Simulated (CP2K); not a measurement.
**NEXAFS of acetaldoxime from linear-response TDDFT**

Aim: the absorption lines of gas-phase acetaldoxime (N K and C K edges), atom by atom, and how they depend on functional, basis and the core-level correction.

Main program and level: CP2K 2026.2; linear-response TDDFT with core-valence separation, all-electron GAPW.

Most raw output is cut from this account.

### 1. Set-up

Bond lengths: C1–C2 1.500 Å, C2–N3 1.298 Å, N3–O4 1.397 Å, C1–H5 1.090 Å, C1–H6 1.093 Å, C1–H7 1.094 Å, C2–H8 1.103 Å, O4–H9 0.975 Å. Angles: C1–C2–N3 127.2°, C1–C2–H8 115.8°, N3–C2–H8 117.0°, C2–C1–H5 113.4°, C2–C1–H6 108.4°, C2–C1–H7 108.4°, H5–C1–H6 109.1°, H5–C1–H7 109.1°, H6–C1–H7 108.2°, C2–N3–O4 111.6°, N3–O4–H9 102.4°.

### 2. Relaxing the start structure

The start structure is a rough guess, built from the bonding pattern.

run.inp reads:

```
&GLOBAL
  PROJECT mol
  RUN_TYPE GEO_OPT
  PRINT_LEVEL LOW
  PREFERRED_DIAG_LIBRARY SCALAPACK
&END GLOBAL
&MOTION
  &GEO_OPT
    OPTIMIZER BFGS
    MAX_ITER 60
    MAX_FORCE 6.0E-4
    MAX_DR 6.0E-3
    RMS_DR 3.0E-3
  &END GEO_OPT
&END MOTION
&FORCE_EVAL
  &DFT
    BASIS_SET_FILE_NAME BASIS_MOLOPT_UZH
    POTENTIAL_FILE_NAME POTENTIAL_UZH
    CHARGE 0
    &MGRID
      CUTOFF 320
      REL_CUTOFF 40
    &END MGRID
    &SCF
      EPS_SCF 1.0E-6
      MAX_SCF 60
    &END SCF
    &XC
      &XC_FUNCTIONAL PBE
      &END XC_FUNCTIONAL
    &END XC
  &END DFT
  &SUBSYS
    &CELL
      ABC 12 12 12
      PERIODIC XYZ
    &END CELL
    &TOPOLOGY
      &CENTER_COORDINATES
      &END CENTER_COORDINATES
    &END TOPOLOGY
    &COORD
      C    -1.042400    0.255000    0.233700
      C    -0.017300   -0.789500   -0.096800
      N     1.248700   -0.604100   -0.317900
      O     1.597200    0.744800   -0.214000
      H    -0.631600    1.263900    0.282400
      H    -1.826200    0.223300   -0.528100
      H    -1.492800    0.004300    1.198100
      H    -0.389900   -1.826000   -0.156400
      H     2.554400    0.728300   -0.401000
    &END COORD
    &KIND C
      BASIS_SET TZV2P-MOLOPT-PBE-GTH-q4
      POTENTIAL GTH-PBE-q4
    &END KIND
    &KIND N
      BASIS_SET TZV2P-MOLOPT-PBE-GTH-q5
      POTENTIAL GTH-PBE-q5
    &END KIND
    &KIND O
      BASIS_SET TZV2P-MOLOPT-PBE-GTH-q6
      POTENTIAL GTH-PBE-q6
    &END KIND
    &KIND H
      BASIS_SET TZV2P-MOLOPT-PBE-GTH-q1
      POTENTIAL GTH-PBE-q1
    &END KIND
  &END SUBSYS
&END FORCE_EVAL
```

Started as:

```bash
OMP_NUM_THREADS=2 cp2k.psmp -i run.inp -o run.out
```

Run time: 2.8 min. Hardware: 2 threads of Arm Neoverse V1, shared host; peak memory 0.99 GiB; 4.7 min of CPU time.

The optimisation converged. Bond lengths (Å): C1–C2 1.496, C2–N3 1.285, N3–O4 1.426, C–H 1.094 to 1.100, O–H 0.973.

### 3. N K edge, PBEh(45%), aug-cc-pVDZ

One atom of each bonding pattern is excited: N3 (bonded to C and O).

run.inp reads:

```
&GLOBAL
  PROJECT mol
  RUN_TYPE ENERGY
  PRINT_LEVEL LOW
  PREFERRED_DIAG_LIBRARY SCALAPACK
&END GLOBAL
&FORCE_EVAL
  &DFT
    BASIS_SET_FILE_NAME EMSL_BASIS_SETS
    POTENTIAL_FILE_NAME POTENTIAL
    AUTO_BASIS RI_XAS MEDIUM
    CHARGE 0
    &MGRID
      CUTOFF 300
      REL_CUTOFF 50
      NGRIDS 5
    &END MGRID
    &QS
      METHOD GAPW
    &END QS
    &POISSON
      PERIODIC NONE
      PSOLVER WAVELET
    &END POISSON
    &SCF
      SCF_GUESS ATOMIC
      EPS_SCF 1.0E-07
      MAX_SCF 60
    &END SCF
    &XC
      &XC_FUNCTIONAL
        &HYB_GGA_XC_PBEH
          _BETA 0.45
        &END HYB_GGA_XC_PBEH
      &END XC_FUNCTIONAL
      &HF
        FRACTION 0.45
        &MEMORY
          MAX_MEMORY 3600
        &END MEMORY
      &END HF
    &END XC
    &XAS_TDP
      &DONOR_STATES
        DEFINE_EXCITED BY_INDEX
        ATOM_LIST 3
        STATE_TYPES 1s
        N_SEARCH 4
        LOCALIZE
      &END DONOR_STATES
      TAMM_DANCOFF T
      N_EXCITED 30
      GRID N 150 200
      &KERNEL
        RI_REGION 3
        &XC_FUNCTIONAL
          &HYB_GGA_XC_PBEH
            _BETA 0.45
          &END HYB_GGA_XC_PBEH
        &END XC_FUNCTIONAL
        &EXACT_EXCHANGE
          FRACTION 0.45
        &END EXACT_EXCHANGE
      &END KERNEL
    &END XAS_TDP
    &LOCALIZE
    &END LOCALIZE
  &END DFT
  &SUBSYS
    &CELL
      ABC 13 13 13
      PERIODIC NONE
    &END CELL
    &TOPOLOGY
      &CENTER_COORDINATES
      &END CENTER_COORDINATES
    &END TOPOLOGY
    &COORD
      C    -1.051540    0.251837    0.242728
      C    -0.023113   -0.782058   -0.090226
      N     1.230286   -0.616578   -0.322055
      O     1.604289    0.756514   -0.235998
      H    -0.614275    1.253300    0.287205
      H    -1.854823    0.245075   -0.509407
      H    -1.521948    0.022114    1.210734
      H    -0.324929   -1.831714   -0.154033
      H     2.556054    0.701510   -0.428947
    &END COORD
    &KIND C
      BASIS_SET aug-cc-pVDZ
      POTENTIAL ALL
    &END KIND
    &KIND N
      BASIS_SET aug-cc-pVDZ
      POTENTIAL ALL
    &END KIND
    &KIND O
      BASIS_SET aug-cc-pVDZ
      POTENTIAL ALL
    &END KIND
    &KIND H
      BASIS_SET aug-cc-pVDZ
      POTENTIAL ALL
    &END KIND
  &END SUBSYS
&END FORCE_EVAL
```

Run time: 52 s. Hardware: 2 threads; peak memory 1.4 GiB; 85 s of CPU time.

137 basis functions. The leading line of an atom is its first one with 35 % of the strongest within 2.5 eV of its lowest line over the strength cut. The first lines with a strength over 0.0015, states within 0.01 eV together:

```
                  atom  energy (eV)  states  strength, one atom
N3 (bonded to C and O)       396.10       1              0.0561
                             398.58       1              0.0563
                             400.46       1              0.0048
                             401.27       1              0.0021
                             402.26       1              0.0032
                             403.39       1              0.0028
                             403.94       1              0.0054
```

On this uncorrected scale the thresholds (GW2X ionisation energy less its shift, from the run below) lie at N3 402.0 eV; lines above them are discretised continuum.

Broadened with Gaussians of full width 0.5 eV, alike atoms added (oscillator strength per eV; rows of zeros left out):

```
E (eV)    sum
395.50  0.002
395.75  0.027
396.00  0.094
396.25  0.082
396.50  0.018
396.75  0.001
398.00  0.003
398.25  0.031
398.50  0.098
398.75  0.077
399.00  0.015
399.25  0.001
400.00  0.001
400.25  0.006
400.50  0.009
400.75  0.004
401.00  0.003
401.25  0.004
401.50  0.003
401.75  0.001
402.00  0.005
402.25  0.008
402.50  0.005
402.75  0.003
403.00  0.003
403.25  0.006
403.50  0.008
403.75  0.009
404.00  0.012
404.25  0.008
404.50  0.006
404.75  0.008
405.00  0.015
405.25  0.011
405.50  0.002
405.75  0.003
406.00  0.008
406.25  0.006
406.50  0.006
406.75  0.012
407.00  0.011
407.25  0.013
407.50  0.011
407.75  0.014
408.00  0.018
408.25  0.007
408.50  0.001
408.75  0.001
409.00  0.004
409.25  0.012
```

### 4. GW2X correction, N K edge

Changed: GW2X switched on. The orbitals of the earlier run with this functional and basis are copied in, so most of the SCF is skipped.

Changes to run.inp since step 3:

```diff
@@ -25,3 +25,3 @@
     &SCF
-      SCF_GUESS ATOMIC
+      SCF_GUESS RESTART
       EPS_SCF 1.0E-07
@@ -64,2 +64,4 @@
       &END KERNEL
+      &GW2X
+      &END GW2X
     &END XAS_TDP
```

Wall time 16 s (2 threads); peak memory 1.4 GiB.

The closing ENERGY line (-207.906 Ha) differs from the SCF total energy (-208.936 Ha); it is printed after the GW2X step and isn't used here.

Against PBEh(45%) in aug-cc-pVDZ, the leading line moves by +5.32 eV, to 401.42 eV.

```
atom  GW2X shift (eV)  core ionisation energy (eV)  leading line (eV)  term value (eV)
  N3             5.32                       407.28             401.42             5.86
```

### 5. C K edge, PBEh(45%), aug-cc-pVDZ

One atom of each bonding pattern is excited: C1 (bonded to C and 3 H) and C2 (bonded to C, N and H).

Changes to run.inp since step 4:

```diff
@@ -45,4 +45,4 @@
         DEFINE_EXCITED BY_INDEX
-        ATOM_LIST 3
-        STATE_TYPES 1s
+        ATOM_LIST 1 2
+        STATE_TYPES 1s 1s
         N_SEARCH 4
@@ -52,3 +52,3 @@
       N_EXCITED 30
-      GRID N 150 200
+      GRID C 150 200
       &KERNEL
@@ -64,4 +64,2 @@
       &END KERNEL
-      &GW2X
-      &END GW2X
     &END XAS_TDP
```

It took 19 s on 2 threads; peak memory 1.4 GiB; 32 s of CPU time.

137 basis functions. The leading line of an atom is its first one with 35 % of the strongest within 2.5 eV of its lowest line over the strength cut. The first lines with a strength over 0.0015, states within 0.01 eV together:

```
                     atom  energy (eV)  states  strength, one atom
 C1 (bonded to C and 3 H)       283.92       1              0.0051
                                284.73       1              0.0227
                                284.84       1              0.0122
                                285.20       1              0.0021
                                285.77       1              0.0095
                                286.81       1              0.0042
                                286.92       1              0.0155
C2 (bonded to C, N and H)       281.56       1              0.0579
                                285.02       1              0.0112
                                285.90       1              0.0049
                                286.74       1              0.0044
                                287.49       1              0.0063
                                287.68       1              0.0050
                                287.79       1              0.0043
```

On this uncorrected scale the thresholds (GW2X ionisation energy less its shift, from the run below) lie at C1 286.1 and C2 287.1 eV; lines above them are discretised continuum.

Broadened with Gaussians of full width 0.5 eV, alike atoms added (oscillator strength per eV; rows of zeros left out):

```
E (eV)    sum     C1     C2
281.00  0.003  0.000  0.003
281.25  0.037  0.000  0.037
281.50  0.104  0.000  0.104
281.75  0.073  0.000  0.073
282.00  0.013  0.000  0.013
282.25  0.001  0.000  0.001
283.50  0.002  0.002  0.000
283.75  0.007  0.007  0.000
284.00  0.009  0.009  0.000
284.25  0.007  0.007  0.000
284.50  0.032  0.031  0.001
284.75  0.073  0.063  0.009
285.00  0.059  0.039  0.021
285.25  0.022  0.010  0.012
285.50  0.013  0.010  0.003
285.75  0.026  0.019  0.007
286.00  0.021  0.013  0.009
286.25  0.010  0.005  0.005
286.50  0.016  0.010  0.006
286.75  0.052  0.044  0.009
287.00  0.092  0.086  0.006
287.25  0.086  0.077  0.009
287.50  0.062  0.039  0.023
287.75  0.047  0.016  0.031
288.00  0.032  0.009  0.024
288.25  0.012  0.003  0.008
288.50  0.009  0.007  0.002
288.75  0.012  0.010  0.002
289.00  0.010  0.006  0.003
289.25  0.007  0.003  0.004
289.50  0.009  0.002  0.006
289.75  0.012  0.005  0.007
290.00  0.014  0.008  0.007
290.25  0.013  0.007  0.006
290.50  0.014  0.006  0.009
290.75  0.016  0.003  0.013
291.00  0.019  0.001  0.018
291.25  0.026  0.003  0.023
291.50  0.034  0.010  0.024
291.75  0.031  0.016  0.015
292.00  0.019  0.011  0.008
292.25  0.019  0.010  0.009
292.50  0.018  0.014  0.004
292.75  0.031  0.030  0.002
```

### 6. GW2X correction, C K edge

Changed: GW2X switched on. The orbitals of the earlier run with this functional and basis are copied in, so most of the SCF is skipped.

Changes to run.inp since step 5:

```diff
@@ -64,2 +64,4 @@
       &END KERNEL
+      &GW2X
+      &END GW2X
     &END XAS_TDP
```

Run time: 21 s. Hardware: 2 threads; peak memory 1.4 GiB; 34 s of CPU time.

The closing ENERGY line (-207.906 Ha) differs from the SCF total energy (-208.936 Ha); it is printed after the GW2X step and isn't used here.

Against PBEh(45%) in aug-cc-pVDZ, the leading lines move by +6.46 eV (C1, to 291.19) and +6.21 eV (C2, to 287.77).

```
atom  GW2X shift (eV)  core ionisation energy (eV)  leading line (eV)  term value (eV)
  C1             6.46                       292.52             291.19             1.33
  C2             6.21                       293.32             287.77             5.55
```

### 7. Another functional, N K edge

Changed: functional from PBEh(45%) to PBEh(60%).

Changes to run.inp since step 3:

```diff
@@ -32,3 +32,3 @@
         &HYB_GGA_XC_PBEH
-          _BETA 0.45
+          _BETA 0.60
         &END HYB_GGA_XC_PBEH
@@ -36,3 +36,3 @@
       &HF
-        FRACTION 0.45
+        FRACTION 0.6
         &MEMORY
@@ -57,3 +57,3 @@
           &HYB_GGA_XC_PBEH
-            _BETA 0.45
+            _BETA 0.60
           &END HYB_GGA_XC_PBEH
@@ -61,3 +61,3 @@
         &EXACT_EXCHANGE
-          FRACTION 0.45
+          FRACTION 0.6
         &END EXACT_EXCHANGE
```

Elapsed: 55 s, on 2 threads; peak memory 1.4 GiB; 90 s of CPU time.

Against PBEh(45%) in aug-cc-pVDZ, the leading line moves by +4.65 eV, to 400.75 eV; the strength of N3's goes from 0.0561 to 0.0621.

### 8. Another functional, C K edge

Changed: functional from PBEh(45%) to BHandHLYP.

Changes to run.inp since step 5:

```diff
@@ -25,3 +25,3 @@
     &SCF
-      SCF_GUESS RESTART
+      SCF_GUESS ATOMIC
       EPS_SCF 1.0E-07
@@ -31,8 +31,7 @@
       &XC_FUNCTIONAL
-        &HYB_GGA_XC_PBEH
-          _BETA 0.45
-        &END HYB_GGA_XC_PBEH
+        &HYB_GGA_XC_BHANDHLYP
+        &END HYB_GGA_XC_BHANDHLYP
       &END XC_FUNCTIONAL
       &HF
-        FRACTION 0.45
+        FRACTION 0.5
         &MEMORY
@@ -56,8 +55,7 @@
         &XC_FUNCTIONAL
-          &HYB_GGA_XC_PBEH
-            _BETA 0.45
-          &END HYB_GGA_XC_PBEH
+          &HYB_GGA_XC_BHANDHLYP
+          &END HYB_GGA_XC_BHANDHLYP
         &END XC_FUNCTIONAL
         &EXACT_EXCHANGE
-          FRACTION 0.45
+          FRACTION 0.5
         &END EXACT_EXCHANGE
```

The job ended after 55 s (2 threads; peak memory 1.5 GiB).

Against PBEh(45%) in aug-cc-pVDZ, the leading lines move by +2.04 eV (C1, to 286.77) and +2.03 eV (C2, to 283.59); the strength of C1's goes from 0.0227 to 0.0263. The next line of C1 over the strength cut lies 0.18 eV higher, against 0.11.

### 9. Another basis, N K edge

Changed: basis from aug-cc-pVDZ to aug-pc-1.

Changes to run.inp since step 3:

```diff
@@ -89,3 +89,3 @@
     &KIND C
-      BASIS_SET aug-cc-pVDZ
+      BASIS_SET aug-pc-1
       POTENTIAL ALL
@@ -93,3 +93,3 @@
     &KIND N
-      BASIS_SET aug-cc-pVDZ
+      BASIS_SET aug-pc-1
       POTENTIAL ALL
@@ -97,3 +97,3 @@
     &KIND O
-      BASIS_SET aug-cc-pVDZ
+      BASIS_SET aug-pc-1
       POTENTIAL ALL
@@ -101,3 +101,3 @@
     &KIND H
-      BASIS_SET aug-cc-pVDZ
+      BASIS_SET aug-pc-1
       POTENTIAL ALL
```

Run time: 51 s. Hardware: 2 threads; peak memory 1.5 GiB; 84 s of CPU time.

Against PBEh(45%) in aug-cc-pVDZ, the leading line moves by -0.44 eV, to 395.66 eV.

```
                  atom  energy (eV)  states  strength, one atom
N3 (bonded to C and O)       395.66       1              0.0582
                             398.12       1              0.0586
                             400.00       1              0.0046
                             400.78       1              0.0021
```

### 10. Another basis, C K edge

Changed: basis from aug-cc-pVDZ to aug-pc-1. The orbitals of the earlier run with this functional and basis are copied in, so most of the SCF is skipped.

Changes to run.inp since step 5:

```diff
@@ -89,3 +89,3 @@
     &KIND C
-      BASIS_SET aug-cc-pVDZ
+      BASIS_SET aug-pc-1
       POTENTIAL ALL
@@ -93,3 +93,3 @@
     &KIND N
-      BASIS_SET aug-cc-pVDZ
+      BASIS_SET aug-pc-1
       POTENTIAL ALL
@@ -97,3 +97,3 @@
     &KIND O
-      BASIS_SET aug-cc-pVDZ
+      BASIS_SET aug-pc-1
       POTENTIAL ALL
@@ -101,3 +101,3 @@
     &KIND H
-      BASIS_SET aug-cc-pVDZ
+      BASIS_SET aug-pc-1
       POTENTIAL ALL
```

The job ended after 18 s (2 threads; peak memory 1.4 GiB; 30 s of CPU time).

Against PBEh(45%) in aug-cc-pVDZ, the leading lines move by -0.28 eV (C1, to 284.45) and -0.30 eV (C2, to 281.26).

```
                     atom  energy (eV)  states  strength, one atom
 C1 (bonded to C and 3 H)       283.64       1              0.0051
                                284.45       1              0.0228
                                284.55       1              0.0117
                                284.89       1              0.0021
C2 (bonded to C, N and H)       281.26       1              0.0611
                                284.74       1              0.0114
                                285.61       1              0.0048
                                286.39       1              0.0042
```

### 11. The N K edge level by level

```
           level  exact exchange (%)  N3 (eV)
       PBEh(45%)                  45   396.10
       PBEh(60%)                  60   400.75
PBEh(45%) + GW2X                  45   401.42
```

Leading lines.

### 12. The C K edge level by level

```
           level  exact exchange (%)  C1 (eV)  C2 (eV)
       PBEh(45%)                  45  284.73*   281.56
       BHandHLYP                  50  286.77*   283.59
PBEh(45%) + GW2X                  45  291.19*   287.77
```

Leading lines; a star marks one with a weaker line over the strength cut below it.

### 13. What came out

```yaml
n_1s_ionisation_energy_pbeh_45_gw2x: N3 407.28 eV
c_1s_ionisation_energy_pbeh_45_gw2x: C1 292.52 and C2 293.32 eV
n_k_edge_leading_lines_pbeh_45_gw2x: N3 401.42 eV
c_k_edge_leading_lines_pbeh_45_gw2x: C1 291.19 eV and C2 287.77 eV
```

What this shows: At the N K edge the leading line of N3 moves from 396.1 eV (PBEh(45%)) to 400.8 eV (PBEh(60%)); with GW2X it lies at 401.4 eV (PBEh(45%)). At PBEh(45%) + GW2X the leading lines run from C2 (bonded to C, N and H) to C1 (bonded to C and 3 H) over 3.42 eV. Lines are vertical, at one geometry, with no vibrational structure. GW2X ionisation energies and lines can be off by 1 to 2 eV either way, and a good line position may hide errors that cancel. These values hold no scalar relativity, about 0.2 eV for N 1s. Rydberg lines, and the discretised continuum above threshold, depend on the basis and the box.

[Logs are printed without paths, hosts, clocks, repeated set-up lines and the standing remarks that a program may print on its own settings, such as how far it seeks lower states.]

[Hosts, paths, dates, database ids (printed as entryN), source tags and the programs' standing remarks are cut or masked in the printed files.]
